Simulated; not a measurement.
# MoS2/WS2 (heterobilayer): band gap by G0W0 on PBE, part 2 of 2

Aim: the quasiparticle gap of MoS2/WS2 (heterobilayer), starting from PBE.

PBE, then G0W0 on it, plane waves, PAW. Known limits of the many-body steps: not at the basis limit; coarse mesh for a sheet; no spin-orbit coupling.

So far. Step 3 (Bands along the symmetry lines): The gap is indirect, with the least direct gap 0.12 eV higher.

## (4) The quasiparticle correction

G0W0 replaces the xc potential by the self-energy, built once from these orbitals. Only a window of levels is corrected, while the sums run over the empty bands that the input names.

This step: G0W0 on PBE, plane waves, PAW.

input.yaml

```yaml
crystal:
  lattice:
    - [3.1545418407, 0.0, 0.0]
    - [-1.5772709203, 2.7319133713, 0.0]
    - [0.0, 0.0, 42.8]
  atoms:
    - { symbol: Mo, position: [0.3333333333, 0.6666666667, 0.4223355719] }
    - { symbol: S, position: [0.6666666667, 0.3333333333, 0.4589079125] }
    - { symbol: S, position: [0.6666666667, 0.3333333333, 0.3857211132] }
    - { symbol: W, position: [0.0, 0.0, 0.5774157734] }
    - { symbol: S, position: [0.6666666667, 0.3333333333, 0.6142788868] }
    - { symbol: S, position: [0.6666666667, 0.3333333333, 0.5405943044] }
  periodic: [true, true, false]
kpoints:
  mp_grid: { grid: [9, 9, 1] }
hamiltonian:
  xc: pbe
scf:
  occupations: { method: fixed }
  convergence: { dr2_threshold: 1.0e-10 }
gw:
  n_empty_bands: 599
  ecut_chi: 80.0
  qp_bands: [v2, c2]
  qp_kpoints: band_edges
  screening: { model: contour_deformation }
```

The run is started by

```
$ dft run input.yaml --threads 3 --pin off --max-ram 64512MiB --backend cuda --events-out ev --progress --plain --runs-dir out --devices 1 --max-vram 24GiB  # rebuilt from the run's record
```

Numbers of over 12 decimals in the logs are rounded to 6 here.

Log:

```text
GPUs: using 1 of 1 available (devices: 1).
[...]
GPU FFT provider: cuFFT
GPU libraries: cuBLAS 13.8.2, cuFFT 12.4.0, cuSOLVER 12.3.4
Crystal: 6 atoms, lattice volume = 368.848 Å³
Basis set: ecut = 420 eV, 7127 PW (Γ)
Bands: 32, of which v1, the nominal top of the filled ones, is band 26 counted from 1 (25 counted from 0)
Symmetry: 6 space group operations
[...]
k-points: 12 of 81 (time reversal used)
[...]
GPU buffer pool allocated for 165888 grid points (all kernels)
[...]
SCF iter   1: F=—  HF=-18954.179527 eV  |F-HF|=—  |Δ(HF+E_count)|=         —  Δρ=3.14e-3  dr2=5.99e-2  ethr=1.77e-3  ⟨swp⟩=7.6  Hψ=2345  notcnv=0  defer=40
[...]
SCF iter  15: F=-18954.189994 eV  HF=-18954.189994 eV  |F-HF|=1.46e-11  |Δ(HF+E_count)|=  1.24e-10  Δρ=5.51e-8  dr2=3.38e-11  ethr=1.00e-12  ⟨swp⟩=11.8  Hψ=1884  notcnv=0
SCF 1 converged in 15 iterations: F = -18954.189994 eV  dr2 = 3.38e-11
[...]
the band table was solved once the SCF had ended and its energy, with any forces and stress, was formed, with the checks that follow a solve (2224 applications of the Hamiltonian). They found nothing against the state; the energy, forces and stress were not computed again (output.eigenvalues in the input reference)
[...]
NSCF: frozen V_eff on 12 k-points
G₀W₀ screening: q 1/12
[... further progress lines ...]
[...]
SCF converged after 15 iterations
Free energy (F): -18954.189994 eV
[...]
Internal energy: -18954.189994 eV  (E = F + TS)
E sigma→0 (E₀):  -18954.189994 eV
Fermi energy:    -5.571919 eV
[...]
--- Band table (eV; the first three rows and the last of 12) ---
[... rows of the band table ...]
--- G₀W₀: contour deformation, 7 samples at zero and on the imaginary axis and 2 off it, 81 q-points, 599 empty bands' worth ---
  eigenvalues of the whole cell's RPA ε∞ on this k-mesh (on a slab, of 1 + 4πα/V) = 1.2358, 4.7955, 4.7955; static W/v taken at q = 0 is 0.379440
  bands read: the sum over 625 bands ends inside a degenerate multiplet in 1 slot, whose members it reads at an even weight; the widest, k=0: bands 625 to 626 (counted from 1) at 1/2 each
  gw.qp_kpoints: band_edges: 9 of 12 stored k-points solved, in 1 pass; an edge of the gap read off the rows below is read off those points alone
    valence top: of the k-points left out ik 8 came nearest to being solved in a further pass, in band 25 (counted from 1, as in the quasiparticle table): it holds the edge there only if its correction is more favourable than any solved in that band by at least 0.572 eV; those differ by 0.203 eV
    conduction bottom: of the k-points left out ik 3 came nearest to being solved in a further pass, in band 28 (counted from 1, as in the quasiparticle table): it holds the edge there only if its correction is more favourable than any solved in that band by at least 0.344 eV; those differ by 0.212 eV
    ik  band        ε_KS         Σx   Σc(E_QP)       V_xc       Z   E_QP_lin       E_QP  E_QP is
     0    25     -6.1079   -18.3259     0.9913   -17.1989  0.7315    -6.2440    -6.2436  root
     0    26     -5.5719   -19.0015     0.8004   -18.0821  0.7389    -5.6911    -5.6909  root
     0    27     -3.0812   -13.7234    -4.0576   -18.4600  0.7288    -2.3898    -2.4021  root
     0    28     -3.0812   -13.7234    -4.0576   -18.4600  0.7288    -2.3898    -2.4021  root
     1    25     -6.1626   -18.6784     1.0443   -17.5172  0.7303    -6.2798    -6.2796  root
     1    26     -5.7327   -19.1922     0.9087   -18.1616  0.7382    -5.8549    -5.8546  root
     1    27     -3.3278   -13.4701    -3.8805   -17.9329  0.7275    -2.7363    -2.7455  root
     1    28     -3.2793   -13.7142    -4.0854   -18.4864  0.7326    -2.5803    -2.5925  root
     2    25     -6.5542   -19.1458     1.2378   -17.8167  0.7251    -6.6457    -6.6454  root
     2    26     -6.3548   -19.1833     1.1814   -17.8524  0.7345    -6.5047    -6.5043  root
     2    27     -3.8062   -13.1671    -3.7825   -17.5028  0.7354    -3.2459    -3.2530  root
     2    28     -3.4259   -14.4532    -3.9134   -19.0174  0.7205    -2.7633    -2.7751  root
     5    25     -6.3859   -19.1777     1.1853   -17.9020  0.7268    -6.4764    -6.4762  root
     5    26     -6.1164   -19.3434     1.1180   -18.0849  0.7364    -6.2572    -6.2569  root
     5    27     -3.7832   -13.1372    -3.7073   -17.3915  0.7357    -3.2294    -3.2363  root
     5    28     -3.4820   -13.5345    -3.9024   -18.0470  0.7385    -2.8631    -2.8719  root
     6    25     -6.7399   -19.6074     1.3524   -18.2095  0.7210    -6.7853    -6.7853  root
     6    26     -6.5937   -19.4586     1.3502   -17.9285  0.7340    -6.7743    -6.7736  root
     6    27     -3.9799   -13.4613    -3.7159   -17.7491  0.7363    -3.4007    -3.4080  root
     6    28     -3.6119   -13.7686    -3.7909   -18.1093  0.7411    -3.0554    -3.0622  root
     7    25     -6.5625   -19.1986     1.2840   -17.8388  0.7271    -6.6384    -6.6383  root
     7    26     -6.4903   -19.0015     1.3428   -17.4424  0.7390    -6.7076    -6.7066  root
     7    27     -3.6872   -14.7998    -4.0106   -19.4779  0.7250    -3.0081    -3.0198  root
     7    28     -3.2599   -15.6160    -4.4960   -20.8368  0.7141    -2.5178    -2.5352  root
     9    25     -6.5953   -19.6214     1.1916   -18.4310  0.7215    -6.5941    -6.5941  root
     9    26     -6.4615   -19.3009     1.2094   -17.9015  0.7374    -6.6522    -6.6514  root
     9    27     -3.8268   -13.7440    -3.7415   -18.0552  0.7345    -3.2496    -3.2571  root
     9    28     -3.3542   -13.7773    -3.7609   -18.0512  0.7420    -2.8351    -2.8412  root
    10    25     -6.2113   -19.2038     0.7790   -18.4460  0.7280    -6.1901    -6.1901  root
    10    26     -6.0774   -18.7933     0.8469   -17.7608  0.7442    -6.2636    -6.2630  root
    10    27     -3.7945   -16.0085    -3.9103   -20.6331  0.7206    -3.0671    -3.0802  root
    10    28     -3.2670   -15.7209    -3.8233   -20.0790  0.7390    -2.7256    -2.7323  root
    11    25     -5.9169   -19.2545     0.4616   -18.8599  0.7299    -5.8499    -5.8499  root
    11    26     -5.6946   -18.8241     0.5218   -18.1462  0.7471    -5.8512    -5.8508  root
    11    27     -4.1431   -16.2034    -3.6594   -20.5766  0.7263    -3.4182    -3.4295  root
    11    28     -3.7533   -15.8531    -3.5577   -19.9388  0.7471    -3.2200    -3.2253  root
```

Elapsed: 75 s, on 1 × NVIDIA H100 80GB HBM3 (shared by 3 runs) with 3 threads of AMD EPYC 7R13 (Zen 3), shared host; peak memory 3 GiB.

This step gave:

```yaml
bands_summed: 625
plane_waves_in_the_screening_matrix: 567
q_points_in_the_mesh: 81
g0w0_gap_on_the_mesh: 2.261 eV
k_of_the_valence_top: 0, 0, 0
k_of_the_conduction_bottom: 0.3333, 0.3333, 0
starting_gap_on_the_mesh: 1.429 eV
z_at_the_valence_top: 0.7389
z_at_the_conduction_bottom: 0.7263
least_direct_g0w0_gap_on_the_computed_points: 2.420 eV
```

The gap on the mesh goes from 1.43 eV to 2.26 eV, a correction of +0.83 eV. Between the two edge states, bare exchange in place of the xc potential would open the gap by 5.29 eV, and correlation takes back 4.46 eV.

Limits: finite bands, cutoff and mesh; coarse mesh for a sheet; no spin-orbit coupling. v1 is the top filled band, c1 the lowest empty one. The levels before and after the correction (eV, zero at the valence-band top of each column):

```csv
,conduction bottom,valence top
Kohn-Sham,1.43,0.00
G0W0,2.26,0.00
```

```
                        level  occupation  energy (eV)
Kohn-Sham                Γ v2           2       -0.536
Kohn-Sham                Γ v1           2        0.000
Kohn-Sham             Γ c1-c2           0        2.491
Kohn-Sham  (0.333 0.333 0) v2           2       -0.345
Kohn-Sham  (0.333 0.333 0) v1           2       -0.123
Kohn-Sham  (0.333 0.333 0) c1           0        1.429
Kohn-Sham  (0.333 0.333 0) c2           0        1.819
     G0W0                Γ v2           2       -0.553
     G0W0                Γ v1           2        0.000
     G0W0             Γ c1-c2           0        3.289
     G0W0  (0.333 0.333 0) v2           2       -0.159
     G0W0  (0.333 0.333 0) v1           2       -0.160
     G0W0  (0.333 0.333 0) c1           0        2.261
     G0W0  (0.333 0.333 0) c2           0        2.466
```

The parts of the quasiparticle energy at the two band edges (eV; QP = start + Σx + Σc − Vxc):

```
 run               edge  start      Σx     Σc     Vxc     Z     QP
G0W0        valence top  -5.57  -19.00   0.80  -18.08  0.74  -5.69
G0W0  conduction bottom  -4.14  -16.20  -3.66  -20.58  0.73  -3.43
```

## (5) Spin-orbit coupling

Spin-orbit coupling can split or shift the edges; a non-collinear run measures by how much.

This step: DFT, PBE with spin-orbit coupling, plane waves, PAW.

input.yaml, the sections that differ from step 4:

```yaml
kpoints:
  mp_grid: { grid: [9, 9, 1] }
  band_path:
    path: [[0.0, 0.0, 0.0], [0.5, 0.0, 0.0], [0.3333333333, 0.3333333333, 0.0]]
    npoints: 1
scf:
  occupations: { method: fixed }
  n_extra_bands: 12
magnetization:
  noncollinear: true
  spin_orbit: true
output:
  eigenvalues: true
  forces: true
  stress: true
# crystal, hamiltonian: as in step 4
# gw: removed
```

Log:

```text
[...]
GPUs: using 1 of 1 available (devices: 1).
[...]
non-collinear run that drives no moment, with spin-orbit: no starting moment large enough to seed its density (crystal.atoms[].spin), no starting occupations that ask for one, no magnetisation constraint and no magnetic field, so the semilocal B_xc is pinned to zero
[...]
GPU FFT provider: cuFFT
GPU libraries: cuBLAS 13.8.2, cuFFT 12.4.0, cuSOLVER 12.3.4
Crystal: 6 atoms, lattice volume = 368.848 Å³
Basis set: ecut = 420 eV, 7127 PW (Γ), exchange–correlation on 48×48×576 points (8 copies of the dense FFT grid, shifted against one another)
Bands: 64, of which v1, the nominal top of the filled ones, is band 52 counted from 1 (51 counted from 0)
Symmetry: 6 space group operations + 6 with time reversal
[...]
k-points: 12 of 81 (time reversal used)
Projection manifold: j_resolved (fully-relativistic pseudo-atomic orbitals)
[...]
GPU buffer pool allocated for 165888 grid points (all kernels)
[...]
SCF iter   1: F=—  HF=-18981.807687 eV  |F-HF|=—  |Δ(HF+E_count)|=         —  Δρ=3.80e-2  dr2=7.64e0  dr2_m=0.00e0 (ungated)  ethr=3.10e-3  |M|=0.00e0 ∫|m|=0.00e0 μB  |m|>n=0.0e0 m-floor=0.0e0 τ_xc=0.0e0  β_m=0.30  ⟨swp⟩=7.8  Hψ=4844  notcnv=0  defer=84
[...]
spin=Noncollinear: Resta preconditioning applied to the charge; magnetization (m_x, m_y, m_z) channels mix plain (no charge-response kernel on spin).
SCF iter   2: F=—  HF=-18980.303541 eV  |F-HF|=—  |Δ(HF+E_count)|=    1.50e0  Δρ=1.62e-2  dr2=1.27e0  dr2_m=0.00e0 (ungated)  ethr=3.10e-3  |M|=0.00e0 ∫|m|=0.00e0 μB  |m|>n=0.0e0 m-floor=0.0e0 τ_xc=0.0e0  β_m=0.33  ⟨swp⟩=4.6  Hψ=1825  notcnv=0  defer=86
[...]
SCF iter  14: F=-18979.974610 eV  HF=-18979.974610 eV  |F-HF|=6.04e-10  |Δ(HF+E_count)|=   8.77e-9  Δρ=9.48e-7  dr2=5.63e-9  dr2_m=0.00e0 (ungated)  ethr=1.92e-10  |M|=0.00e0 ∫|m|=0.00e0 μB  |m|>n=0.0e0 m-floor=0.0e0 τ_xc=0.0e0  ⟨swp⟩=21.1  Hψ=5649  notcnv=0
SCF 1 converged in 14 iterations: F = -18979.974610 eV  dr2 = 5.63e-9
[...]
SCF converged after 14 iterations
Magnetization: |M| = 0.0000 μB,  M = (+0.0000, +0.0000, +0.0000) μB
Absolute magnetization: 0.0000 μB (∫|m|)
  site 0: m = (+0.0000, +0.0000, +0.0000) μB, |m| = 0.0000 μB  (R = 0.99 Å)
  site 1: m = (+0.0000, +0.0000, +0.0000) μB, |m| = 0.0000 μB  (R = 0.99 Å)
  site 2: m = (+0.0000, +0.0000, +0.0000) μB, |m| = 0.0000 μB  (R = 0.99 Å)
  site 3: m = (+0.0000, +0.0000, +0.0000) μB, |m| = 0.0000 μB  (R = 0.99 Å)
  site 4: m = (+0.0000, +0.0000, +0.0000) μB, |m| = 0.0000 μB  (R = 0.99 Å)
  site 5: m = (+0.0000, +0.0000, +0.0000) μB, |m| = 0.0000 μB  (R = 0.99 Å)
Free energy (F): -18979.974610 eV
[...]
Internal energy: -18979.974610 eV  (E = F + TS)
E sigma→0 (E₀):  -18979.974610 eV
Fermi energy:    -5.476719 eV
[...]
--- Forces (eV/Å), atoms counted from 1 ---
  atom   1  Mo    -0.00000000    -0.00000000    -0.05460759
  atom   2  S     -0.00000000    -0.00000000     0.00793707
  atom   3  S     -0.00000000    -0.00000000    -0.11368958
  atom   4  W     -0.00000000    -0.00000000     0.05743864
  atom   5  S      0.00000000     0.00000000     0.10530849
  atom   6  S     -0.00000000     0.00000000    -0.00240171
  max |Σ_I F_I| component: 1.47e-5 eV/Å
--- 2D stress c σ (N/m, compression-positive) ---
        4.069681       0.000000       0.000000
        0.000000       4.069681       0.000000
        0.000000       0.000000       0.000000
  P = ½ c Tr σ = 4.0697 N/m
--- Band table (eV; the first three rows and the last of 12) ---
[... rows of the band table ...]
```

Wall time 8.1 s (1 × NVIDIA H100 80GB HBM3 (shared by 3 runs) with 3 threads); peak memory 1.1 GiB; 13 s of CPU time.

Numbers from this step:

```yaml
gap: 1.331 eV
valence_top_at: K
conduction_bottom_at: K
least_direct_gap: 1.331 eV
cell_height: 42.8 Å
thickness_between_outer_atoms: 9.782 Å
ionisation_potential_top_face: 5.467 eV
electron_affinity_top_face: 4.137 eV
```

The gap stands −0.10 eV against PBE, and the valence top moves to (0.333, 0.333, 0.000).

With spin-orbit coupling the PBE gap goes from 1.429 eV to 1.331 eV, a change of −0.098 eV, read at the same corners and edge points and on the mesh. Added to the G0W0 gap, 2.261 eV, it gives 2.163 eV.

## (6) Summary of results

```
PBE gap                    : 1.43 eV, indirect
G0W0 gap on the mesh       : 2.26 eV, from k = Γ to k = (0.333, 0.333, 0.000)
with the spin-orbit change : 2.16 eV
GW settings                : 9×9×1 mesh, 599 empty bands, screening to 80 eV
known limits               : not at the basis limit; coarse mesh for a sheet
```

What this shows: G0W0 changes the gap by +0.83 eV, from 1.43 eV to 2.26 eV on the mesh: the valence edge shifts by −0.12 eV and the conduction edge by +0.71 eV on the run's own scale; in a sheet such absolute shifts are far from their band limit. Z is 0.74 and 0.73 at the edges, as usual for well-defined quasiparticles. The GW step took 75 s, about 19 times the 4 s of the PBE step. Bands and cutoff are finite, so the gap is not at the basis limit. The miss can reach some tenths of an eV and take either sign; the mesh is an error of its own. The coupling also moves a band edge to another k point, so its change of the gap does not carry over to G0W0 exactly. The mesh in the plane is coarse for a sheet; gap and any exciton binding can still move on denser ones.

[Paths, hosts, dates, memory and timing lines, banners, echoed tables and standing remarks are left out of the program output.]

[Logs are printed without paths, hosts, clocks, repeated set-up lines and the standing remarks that a program may print on its own settings, such as how far it seeks lower states.]

[Runs of the session that timed out or met a known fault of the program may be left out.]

[Cells called generated may have been cut or substituted from an entry of the Crystallography Open Database or the Materials Project.]

[Hosts, paths, dates, database ids (printed as entryN), source tags and the programs' standing remarks are cut or masked in the printed files.]
